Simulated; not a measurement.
# Scatterers in a Pb chain started as a strip of triangles

Wanted: T(E), conductance and thermopower of the chain with each of a few defects.

Method: DFT LDA, plane waves, PAW; relaxation of a chain's period, in the first sound run; inputs show where later runs differ.

Most raw output is cut from this account.

### 1. Starting point

The cell holds 2 atoms: 2 Pb. Cell: a = 9.000 Å, b = 7.500 Å, c = 2.857 Å, α = 90.0°, β = 90.0°, γ = 90.0°. Vacuum lies along a and b. The structure's axis is c.

### 2. The relaxed wire

Band widths follow the bond lengths, so the chain is relaxed first. The atoms and the third cell vector are free; the box across stays fixed as vacuum. Moments are seeded so that a magnetic state can form if it lies lower. A Fermi-Dirac smearing is set since the result may be a metal. The pressure printed is a third of the stress's trace over the whole box, vacuum included; only the stress along the axis is relaxed.

Input file input.yaml:

```yaml
crystal:
  lattice:
    - [9.0, 0.0, 0.0]
    - [0.0, 7.5, 0.0]
    - [0.0, 0.0, 2.85722]
  atoms:
    - { symbol: Pb, position: [0.364382222, 0.5, 0.0], spin: 0.5 }
    - { symbol: Pb, position: [0.635617778, 0.5, 0.5], spin: 0.5 }
magnetization:
  spin_polarized: true
kpoints:
  mp_grid: { grid: [1, 1, 28] }
scf:
  occupations: { method: fermi_dirac, width: 0.05 }
hamiltonian:
  xc: lda
relax:
  cell: { fix: [a, b, alpha, beta, gamma] }
  max_steps: 60
```

Launch:

```
$ dft run input.yaml --threads 4 --pin off --max-ram 8192MiB --backend cpu --events-out ev --progress --plain --runs-dir out
```

Wall time 4.3 s (4 threads of AMD EPYC 9R45, shared host); peak memory 0.56 GiB.

The steps of the relaxation:

```tsv
step	energy less that of the first step (eV)	largest force component (eV/Å)	pressure (GPa)	volume (Å³)
1	0.0000	2.2702	3.68	192.86
2	-0.4491	0.2974	0.37	198.75
3	-0.5151	0.1754	0.10	203.18
4	-0.5399	0.0148	-0.26	210.36
5	-0.5410	0.0364	-0.13	208.86
6	-0.5412	0.0078	-0.16	208.91
7*	-0.5418	0.0077	-0.16	208.91
```

Relaxation steps marked * repeat the geometry before them on a plane-wave basis chosen anew for their cell, so energy and pressure can jump there.

Forces are held to the 8 operations that the run works with; a distortion that breaks them can't arise in this run.

```tsv
cell as run	before	after	change
c (Å)	2.857	3.095	+8.3 %
```

The atoms that moved most (Å, along periodic axes as changes of fractional coordinates times the final cell, across vacuum about the mean position):

```tsv
atom	dx	dy	dz	length
Pb1	-0.129	0.000	0.000	0.129
Pb2	0.129	0.000	0.000	0.129
```

The relaxed structure:

```xyz
2
Lattice="9.0000 0.0000 0.0000 0.0000 7.5000 0.0000 0.0000 0.0000 3.0950" Properties=species:S:1:pos:R:3
Pb    3.1502    3.7500    0.0000
Pb    5.8498    3.7500    1.5475
```

This step gave:

```yaml
energy_at_zero_smearing: -23202.9645 eV
cell_length_along_the_wire: 3.095 Å
```

The cell's length comes to 3.095 Å with no moment.

### 3. Bands of the perfect wire

This step: DFT LDA, plane waves, PAW; channels and complex bands of a perfect chain.

At the relaxed period the Bloch states of the perfect chain are found at each energy: those that move forward count the open channels, and those that decay describe how a disturbance dies away inside the wire itself. An energy step of 0.035 eV is under the 0.039 eV that the program asks for its thermal average at 300 K.

Input file input.yaml:

```yaml
crystal:
  lattice:
    - [9.0, 0.0, 0.0]
    - [0.0, 7.5, 0.0]
    - [0.0, 0.0, 3.0949755763]
  atoms:
    - { symbol: Pb, position: [0.350023945, 0.5, 0.0] }
    - { symbol: Pb, position: [0.649976055, 0.5, 0.5] }
kpoints:
  mp_grid: { grid: [1, 1, 26] }
scf:
  occupations: { method: fermi_dirac, width: 0.05 }
hamiltonian:
  xc: lda
output:
  transmission:
    e_range: [-2, 2]
    de: 0.035
    kmesh: [1, 1]
    reduced_basis: true
    leads: [[0, 0]]
```

It took 8.7 s on 4 threads; peak memory 0.74 GiB.

Numbers from this step:

| Quantity | Value |
| --- | --- |
| energy at zero smearing | -23202.9742 eV |
| channels at the energy nearest the Fermi level, one spin | 2 |
| conductance of the lead as this run defines it | 2.330 G₀ |
| band gap | 0 eV |

Open channels of the lead, one spin against energy, zero at the Fermi level:

```tsv
energy (eV)	open channels of the lead, one spin
-2.000	2
-1.790	2
-1.615	3
-1.405	4
-1.195	4
-0.985	4
-0.810	4
-0.600	4
-0.390	4
-0.215	4
-0.005	2
0.205	2
0.415	2
0.590	3
0.800	3
1.010	3
1.185	3
1.395	5
1.605	5
1.815	5
```

The slowest values at each energy, most degenerate partners merged, listed up to 1.5 1/Å. Im kz of the slowest decaying states against energy, zero at the Fermi level:

```tsv
energy (eV)	decay 1 (Å⁻¹)	decay 2 (Å⁻¹)	decay 3 (Å⁻¹)	decay 4 (Å⁻¹)
-2.0000	0.248	0.308	0.715	1.07
-1.7550	0.102	0.203	0.683	1.05
-1.5100	0.648	1.04	1.08	1.20
-1.2650	0.610	1.02	1.04	1.18
-0.9850	0.562	0.993	1.01	1.15
-0.7400	0.515	0.971	0.974	1.12
-0.4950	0.462	0.939	0.947	1.09
-0.2500	0.401	0.902	0.923	1.07
-0.0050	0.0293	0.326	0.864	0.896
0.2400	0.0715	0.224	0.824	0.868
0.4850	0.0844	0.783	0.838	0.976
0.7650	0.0835	0.732	0.802	0.940
1.0100	0.0702	0.685	0.767	0.907
1.2550	0.0351	0.634	0.730	0.873
1.5000	0.579	0.689	0.837	0.936
1.7450	0.518	0.644	0.800	0.901
```

By hand: the program gives 2.6740 × 10^14 S/m² over the cell's cross-section of 67.50 Å² = 6.750 × 10^-19 m², so one cell conducts 1.805 × 10^-4 S. Divided by G0 = 2e²/h = 7.748 × 10^-5 S this is 2.33 G0, a resistance of 5.54 kΩ.

At the computed energy nearest the Fermi level there are 2 channels a spin, and the thermal average gives 2.33 G₀.

### 4. Relaxation of the scattering region

This step: DFT LDA, plane waves, PAW; relaxation of a junction in a chain, ends held.

System of this step: Pb chain started as a strip of triangles, one Pb replaced by Mo. The cell holds 18 atoms: 17 Pb and 1 Mo. Its edges and angles: a = 9.000 Å, b = 7.500 Å, c = 27.855 Å, α = 90.0°, β = 90.0°, γ = 90.0°. Regions: held atoms, 12 atoms (12 Pb); free atoms, 6 atoms (5 Pb and 1 Mo). Vacuum lies along a and b. The structure's axis is c.

6 atoms at the defect are free to relax, while 12 stay where the perfect chain has them, so that the ends still repeat as a lead.

Input file input.yaml:

```yaml
crystal:
  lattice:
    - [9.0, 0.0, 0.0]
    - [0.0, 7.5, 0.0]
    - [0.0, 0.0, 27.8547801871]
  atoms:
    - { symbol: Pb, position: [0.350023945, 0.5, 0.0] }
    - { symbol: Pb, position: [0.649976055, 0.5, 0.055555556] }
    - { symbol: Pb, position: [0.350023945, 0.5, 0.111111111] }
    - { symbol: Pb, position: [0.649976055, 0.5, 0.166666667] }
    - { symbol: Pb, position: [0.350023945, 0.5, 0.222222222] }
    - { symbol: Pb, position: [0.649976055, 0.5, 0.277777778] }
    - { symbol: Pb, position: [0.350023945, 0.5, 0.333333333] }
    - { symbol: Pb, position: [0.649976055, 0.5, 0.388888889] }
    - { symbol: Mo, position: [0.350023945, 0.5, 0.444444444], spin: 3.0 }
    - { symbol: Pb, position: [0.649976055, 0.5, 0.5] }
    - { symbol: Pb, position: [0.350023945, 0.5, 0.555555556] }
    - { symbol: Pb, position: [0.649976055, 0.5, 0.611111111] }
    - { symbol: Pb, position: [0.350023945, 0.5, 0.666666667] }
    - { symbol: Pb, position: [0.649976055, 0.5, 0.722222222] }
    - { symbol: Pb, position: [0.350023945, 0.5, 0.777777778] }
    - { symbol: Pb, position: [0.649976055, 0.5, 0.833333333] }
    - { symbol: Pb, position: [0.350023945, 0.5, 0.888888889] }
    - { symbol: Pb, position: [0.649976055, 0.5, 0.944444444] }
magnetization:
  spin_polarized: true
kpoints:
  mp_grid: { grid: [1, 1, 3] }
scf:
  occupations: { method: fermi_dirac, width: 0.05 }
hamiltonian:
  xc: lda
relax:
  constraints: [{ sites: [0, 1, 2, 3, 4, 5, 12, 13, 14, 15, 16, 17] }]
  f_tol: 0.03
  max_steps: 40
```

The job ended after 81 s (4 threads; peak memory 4.2 GiB; 4 min of CPU time).

Relaxation path:

```tsv
step	energy less that of the first step (eV)	largest force component (eV/Å)
1	0.0000	1.1377
2	-0.3949	0.4968
3	-0.5436	0.3479
4	-0.6135	0.1928
5	-0.6401	0.0281
6	-0.6401	0.0286
7	-0.6407	0.0269
```

The atoms that moved most (Å):

```tsv
atom	dx	dy	dz	length
Mo9	0.771	0.000	0.043	0.772
Pb7	0.402	0.000	0.412	0.576
Pb11	0.417	0.000	-0.331	0.532
Pb10	0.514	0.000	-0.023	0.514
Pb8	0.504	0.000	0.074	0.510
Pb12	0.041	0.000	0.078	0.088
```

Final coordinates:

```cif
data_structure
_symmetry_space_group_name_H-M 'P 1'
_symmetry_Int_Tables_number 1
_cell_length_a 9.0000
_cell_length_b 7.5000
_cell_length_c 27.8548
_cell_angle_alpha 90.000
_cell_angle_beta 90.000
_cell_angle_gamma 90.000
_cell_volume 1880.20
loop_
_atom_site_label
_atom_site_type_symbol
_atom_site_fract_x
_atom_site_fract_y
_atom_site_fract_z
_atom_site_occupancy
Pb1 Pb 0.35002 0.50000 0.00000 1
Pb2 Pb 0.64998 0.50000 0.05556 1
Pb3 Pb 0.35002 0.50000 0.11111 1
Pb4 Pb 0.64998 0.50000 0.16667 1
Pb5 Pb 0.35002 0.50000 0.22222 1
Pb6 Pb 0.64998 0.50000 0.27778 1
Pb7 Pb 0.39468 0.50000 0.34813 1
Pb8 Pb 0.70601 0.50000 0.39153 1
Mo9 Mo 0.43565 0.50000 0.44599 1
Pb10 Pb 0.70708 0.50000 0.49917 1
Pb11 Pb 0.39638 0.50000 0.54368 1
Pb12 Pb 0.65452 0.50000 0.61392 1
Pb13 Pb 0.35002 0.50000 0.66667 1
Pb14 Pb 0.64998 0.50000 0.72222 1
Pb15 Pb 0.35002 0.50000 0.77778 1
Pb16 Pb 0.64998 0.50000 0.83333 1
Pb17 Pb 0.35002 0.50000 0.88889 1
Pb18 Pb 0.64998 0.50000 0.94444 1
```

This step gave:

- energy at zero smearing: -202063.1826 eV
- total moment: 2.163 μB
- absolute moment: 3.443 μB

Site moment by atom:

```tsv
atom	site moment (μB)
Pb1	-0.01
Pb2	-0.01
Pb3	0.00
Pb4	-0.01
Pb5	-0.01
Pb6	0.01
Pb7	0.00
Pb8	-0.05
Mo9	1.84
Pb10	-0.05
Pb11	0.00
Pb12	0.01
Pb13	-0.01
Pb14	-0.01
Pb15	0.00
Pb16	-0.01
Pb17	-0.01
Pb18	0.00
```

The largest force component on a free atom ends at 0.027 eV/Å, under the limit of 0.03. Mo ends nearest to Pb at 2.74 Å, Pb at 2.75 Å, Pb at 2.86 Å and Pb at 2.87 Å; its sphere holds +1.84 μB. 4 atoms of the wire itself, hydrogen apart, moved by over 0.45 Å, up to 0.58 Å.

### 5. Transmission

This step: DFT LDA, plane waves, PAW; transmission of a junction in a chain.

The cell is now read as a scatterer between two semi-infinite leads, named by two sites one period apart. The scattering states in its self-consistent potential are matched to the leads' states at each energy. One point across is taken, as for a wire in vacuum.

Input file input.yaml:

```yaml
crystal:
  lattice:
    - [9.0, 0.0, 0.0]
    - [0.0, 7.5, 0.0]
    - [0.0, 0.0, 27.8547801871]
  atoms:
    - { symbol: Pb, position: [0.350023945, 0.5, -1.0e-10] }
    - { symbol: Pb, position: [0.649976055, 0.5, 0.0555555559] }
    - { symbol: Pb, position: [0.350023945, 0.5, 0.1111111109] }
    - { symbol: Pb, position: [0.649976055, 0.5, 0.1666666669] }
    - { symbol: Pb, position: [0.350023945, 0.5, 0.2222222219] }
    - { symbol: Pb, position: [0.649976055, 0.5, 0.2777777779] }
    - { symbol: Pb, position: [0.3946800632, 0.5, 0.3481302677] }
    - { symbol: Pb, position: [0.7060149459, 0.5, 0.3915345213], spin: -0.05 }
    - { symbol: Mo, position: [0.4356475162, 0.5, 0.4459887883], spin: 1.84 }
    - { symbol: Pb, position: [0.7070827589, 0.5, 0.4991738507], spin: -0.05 }
    - { symbol: Pb, position: [0.3963795601, 0.5, 0.5436805195] }
    - { symbol: Pb, position: [0.6545201904, 0.5, 0.6139230991] }
    - { symbol: Pb, position: [0.350023945, 0.5, 0.6666666669] }
    - { symbol: Pb, position: [0.649976055, 0.5, 0.7222222219] }
    - { symbol: Pb, position: [0.350023945, 0.5, 0.7777777779] }
    - { symbol: Pb, position: [0.649976055, 0.5, 0.8333333329] }
    - { symbol: Pb, position: [0.350023945, 0.5, 0.8888888889] }
    - { symbol: Pb, position: [0.649976055, 0.5, 0.9444444444] }
magnetization:
  spin_polarized: true
kpoints:
  mp_grid: { grid: [1, 1, 5] }
scf:
  occupations: { method: fermi_dirac, width: 0.05 }
hamiltonian:
  xc: lda
output:
  transmission:
    e_range: [-2, 2]
    de: 0.035
    kmesh: [1, 1]
    reduced_basis: true
    leads: [[16, 0]]
  dos: { projected: true, e_range: [-4, 3] }
  write_potential: true
  write_density: true
  volumetric_format: npy
  elf: true
```

The job ended after 1.7 min (4 threads; peak memory 5.7 GiB; 5.4 min of CPU time).

This step gave:

* energy at zero smearing: -202063.1780 eV
* total moment: 2.116 μB
* absolute moment: 3.431 μB
* transmission at the energy nearest the Fermi level, spin up: 1.362
* transmission at the energy nearest the Fermi level, spin down: 0.2644
* channels at the energy nearest the Fermi level, spin up: 2
* channels at the energy nearest the Fermi level, spin down: 2
* step of the lead's Hamiltonian: 58.5 meV
* conductance of the junction: 0.8468 G₀

Transmission against energy, zero at the Fermi level:

```tsv
energy (eV)	spin up	spin down
-2.000	1.87	1.87
-1.895	1.86	1.88
-1.790	1.83	1.87
-1.685	1.76	1.86
-1.615	1.89	1.87
-1.510	2.94	1.91
-1.405	3.10	1.99
-1.335	3.22	2.09
-1.300	3.19	2.15
-1.195	2.66	2.42
-1.090	2.45	2.66
-1.020	2.33	2.71
-0.985	2.25	2.70
-0.915	2.08	2.62
-0.810	1.98	2.44
-0.705	2.06	2.28
-0.600	2.34	2.17
-0.495	2.47	2.10
-0.425	2.49	2.05
-0.390	2.48	2.03
-0.285	2.38	1.94
-0.215	2.24	1.84
-0.110	1.86	1.37
-0.005	1.36	0.264
0.100	1.27	0.293
0.205	1.16	0.408
0.310	0.971	0.581
0.415	1.31	0.749
0.485	1.75	0.919
0.590	1.88	1.14
0.695	1.85	1.66
0.800	1.64	1.94
0.905	1.11	1.91
1.010	1.00	0.909
1.115	1.35	1.66
1.185	1.66	0.891
1.290	2.31	1.86
1.395	3.09	2.40
1.500	3.40	2.53
1.605	3.36	2.59
1.710	3.33	2.67
1.815	3.34	3.23
1.885	3.37	3.56
1.955	3.40	3.52
```

The open channels of the lead by energy, zero at the Fermi level:

```tsv
energy (eV)	spin up	spin down
-2.00	2	2
-1.90	2	2
-1.79	2	2
-1.69	3	3
-1.58	4	4
-1.48	4	4
-1.37	4	4
-1.23	4	4
-1.12	4	4
-1.02	4	4
-0.92	4	4
-0.81	4	4
-0.70	4	4
-0.60	4	4
-0.49	4	4
-0.39	4	4
-0.28	4	4
-0.18	4	4
-0.07	4	2
-0.01	2	2
0.07	2	2
0.17	2	2
0.28	2	2
0.38	2	2
0.48	3	3
0.59	3	3
0.69	3	3
0.80	3	3
0.91	3	3
1.01	3	3
1.11	3	3
1.22	3	3
1.36	5	5
1.47	5	5
1.57	5	5
1.68	5	5
1.78	5	5
1.89	5	5
1.99	5	5
```

Projected DOS an atom over height of the atomic layer and energy from the Fermi level.  broadened by a Gaussian of 0.15 eV, since few k-points sample the long cell.

Ten even steps from '0' (0.00 states/eV) to '9' (4.24 states/eV), each cell a mean:
```
112222232212211111
002211171112100121
112211171112211111
221212141212122212
121111040111121111
010011030110010000
110111131111011101
211211151111112212
111112292211111121
112212373212211121
222223363222222111
333222262222332222
222212141222222323
111111020111111111
000011010100000000
100011111111111010
000000000000000000
000000000000000000
000000000000000000
000000000000000000
000000000000000000
000000000000000000
```
Columns: height of the atomic layer (Å) from 1.55 to 27.9 (not evenly spaced); rows upwards: energy from the Fermi level (eV) from -3.98 to 1.47.

Spin density in the ca plane at fractional y = 0.500, with atoms of Pb and Mo within 0.2 Å of it.

Values in e/Å³, 13 rows by 16 columns, each cell a mean:
```
 0.00  0.00  0.00  0.00  0.00  0.00  0.00  0.00  0.00  0.00  0.00  0.00  0.00  0.00  0.00  0.00
 0.00  0.00  0.00  0.00  0.00  0.00  0.00  0.00  0.00  0.00  0.00  0.00  0.00  0.00  0.00  0.00
 0.00  0.00  0.00  0.00  0.00  0.00 -0.01  0.00  0.00  0.00  0.00 -0.01  0.00  0.00  0.00  0.00
 0.00  0.00  0.00  0.00  0.00  0.00 -0.01  0.00  0.00  0.00 -0.01 -0.01  0.00  0.00  0.00  0.00
 0.00  0.00  0.00  0.00  0.00  0.00  0.00  0.00  0.00  0.00  0.00  0.00  0.00  0.00  0.00  0.00
 0.00  0.00  0.00  0.00  0.00  0.00 -0.01  0.00  0.06  0.06  0.00 -0.01  0.00  0.00  0.00  0.00
 0.00  0.00  0.00  0.00  0.00  0.00  0.00  0.02  0.30  0.29  0.01  0.00  0.00  0.00  0.00  0.00
 0.00  0.00  0.00  0.00  0.00  0.00  0.00  0.03  0.37  0.36  0.02  0.00  0.00  0.00  0.00  0.00
 0.00  0.00  0.00  0.00  0.00  0.00  0.00  0.01  0.15  0.14  0.01  0.00  0.00  0.00  0.00  0.00
 0.00  0.00  0.00  0.00  0.00  0.00  0.00  0.00  0.02  0.02  0.00  0.00  0.00  0.00  0.00  0.00
 0.00  0.00  0.00  0.00  0.00  0.00  0.00  0.00  0.00  0.00  0.00  0.00  0.00  0.00  0.00  0.00
 0.00  0.00  0.00  0.00  0.00  0.00  0.00  0.00  0.00  0.00  0.00  0.00  0.00  0.00  0.00  0.00
 0.00  0.00  0.00  0.00  0.00  0.00  0.00  0.00  0.00  0.00  0.00  0.00  0.00  0.00  0.00  0.00
```
Columns run along c (16.0 Å, from fractional 0.13 to 0.71 of the cell), rows up along a (9.0 Å). Atoms in or near the plane, at fractional coordinates: Pb at (0.17, 0.65), Pb at (0.22, 0.35), Pb at (0.28, 0.65), Pb at (0.35, 0.39), Pb at (0.39, 0.71), Mo at (0.45, 0.44), Pb at (0.50, 0.71), Pb at (0.54, 0.40), Pb at (0.61, 0.65), Pb at (0.67, 0.35).

ELF in the ca plane at fractional y = 0.500, with atoms of Pb and Mo within 0.2 Å of it. It is the smooth field of the valence electrons, not physical close to the nuclei.

Ten even steps from '0' (0.00) to '9' (0.71), each cell a mean:
```
00111100000000001245542101245543100000000000
12333210012221002478875212478886210122211111
24665421124543113689986323588997411245532113
46787532246775324787776424677788522567753225
57777642467776434666566534565667534677765336
66666653466666534653135434541256535666665446
55435654555345544540004434510035435542355445
53002554452003543441014444520035445510045445
53001544451003543454344454443454345410045445
44224544454224443344444555444443334542354444
44444444444444443344554444445544344444444444
44444444444444444444544798535544444444444444
44444444444445554344436989834443345554444444
54444443454445530025437968944530025554444445
35444410145445530015535999734530015554452014
25445400045445542135643687435652135544551003
45445521255435666566642232236665566534563125
66435665666423666667642211236766666424666556
76435677777412466676532111135666665323677777
75224688886311245555421000113455543112578887
63112578864100123332110000001233321001367875
32101345542000001110000000000011100000245553
10000122210000000000000000000000000000012221
00000001000000000011110000001110000000000110
```
Columns run along c (16.0 Å, from fractional 0.13 to 0.71 of the cell), rows up along a (9.0 Å). Atoms in or near the plane, at fractional coordinates: Pb at (0.17, 0.65), Pb at (0.22, 0.35), Pb at (0.28, 0.65), Pb at (0.35, 0.39), Pb at (0.39, 0.71), Mo at (0.45, 0.44), Pb at (0.50, 0.71), Pb at (0.54, 0.40), Pb at (0.61, 0.65), Pb at (0.67, 0.35).

ELF of down spins in the ca plane at fractional y = 0.500, with atoms of Pb and Mo within 0.2 Å of it. It is the smooth field of the valence electrons, not physical close to the nuclei.

Ten even steps from '0' (0.00) to '9' (0.74), each cell a mean:
```
00111100000000001245542100245553100000000000
12333210011221012578874211368886310122211011
24565321124543113789876312578898411245532113
46777531246765324787766423567788522467653224
57777642366766434666555423555566533666664336
56666643456666534553125434531245534565665346
55334554454335543540004434410035435542355445
53002544452003543441014444420035335410045445
53001444441003543344344455443344334410034445
44223444443224443344444555544443334432344444
44444444444444443344554333345544334444444444
44444444444444444444543788535544444444444444
44444444443445443344425989824443344554344444
44444443444345530024426958834530024554444344
35434410144345530014535999724530014544452014
25434400045435541135642576336642135544541003
45434521255434565556752111147665555534553125
65435555566423566667752000147766666423665555
66324666676312466677652000136777665313677666
75223678876211245665431000024556543112578876
53112567764100123333210000001233321001367775
31101245542000001111000000000011100000135543
10000122210000000000000000000000000000012221
00000001000000000011110000011111000000000110
```
Columns run along c (16.0 Å, from fractional 0.13 to 0.71 of the cell), rows up along a (9.0 Å). Atoms in or near the plane, at fractional coordinates: Pb at (0.17, 0.65), Pb at (0.22, 0.35), Pb at (0.28, 0.65), Pb at (0.35, 0.39), Pb at (0.39, 0.71), Mo at (0.45, 0.44), Pb at (0.50, 0.71), Pb at (0.54, 0.40), Pb at (0.61, 0.65), Pb at (0.67, 0.35).

By hand: the program gives 9.7197 × 10^13 S/m² over the cell's cross-section of 67.50 Å² = 6.750 × 10^-19 m², so one cell conducts 6.561 × 10^-5 S. Divided by G0 = 2e²/h = 7.748 × 10^-5 S this is 0.847 G0, a resistance of 15.2 kΩ.

The conductance is 0.847 G₀, with 2 spin-up and 2 spin-down channels open in the lead. The lead's Hamiltonian steps by 58.5 meV, which the program calls too much for a lead. The largest term of the program's error estimate is 28 %.

[end of part 1 of 2]

[Logs are printed without paths, hosts, clocks, repeated set-up lines and the standing remarks that a program may print on its own settings, such as how far it seeks lower states.]

[Hosts, paths, dates, database ids (printed as entryN), source tags and the programs' standing remarks are cut or masked in the printed files.]
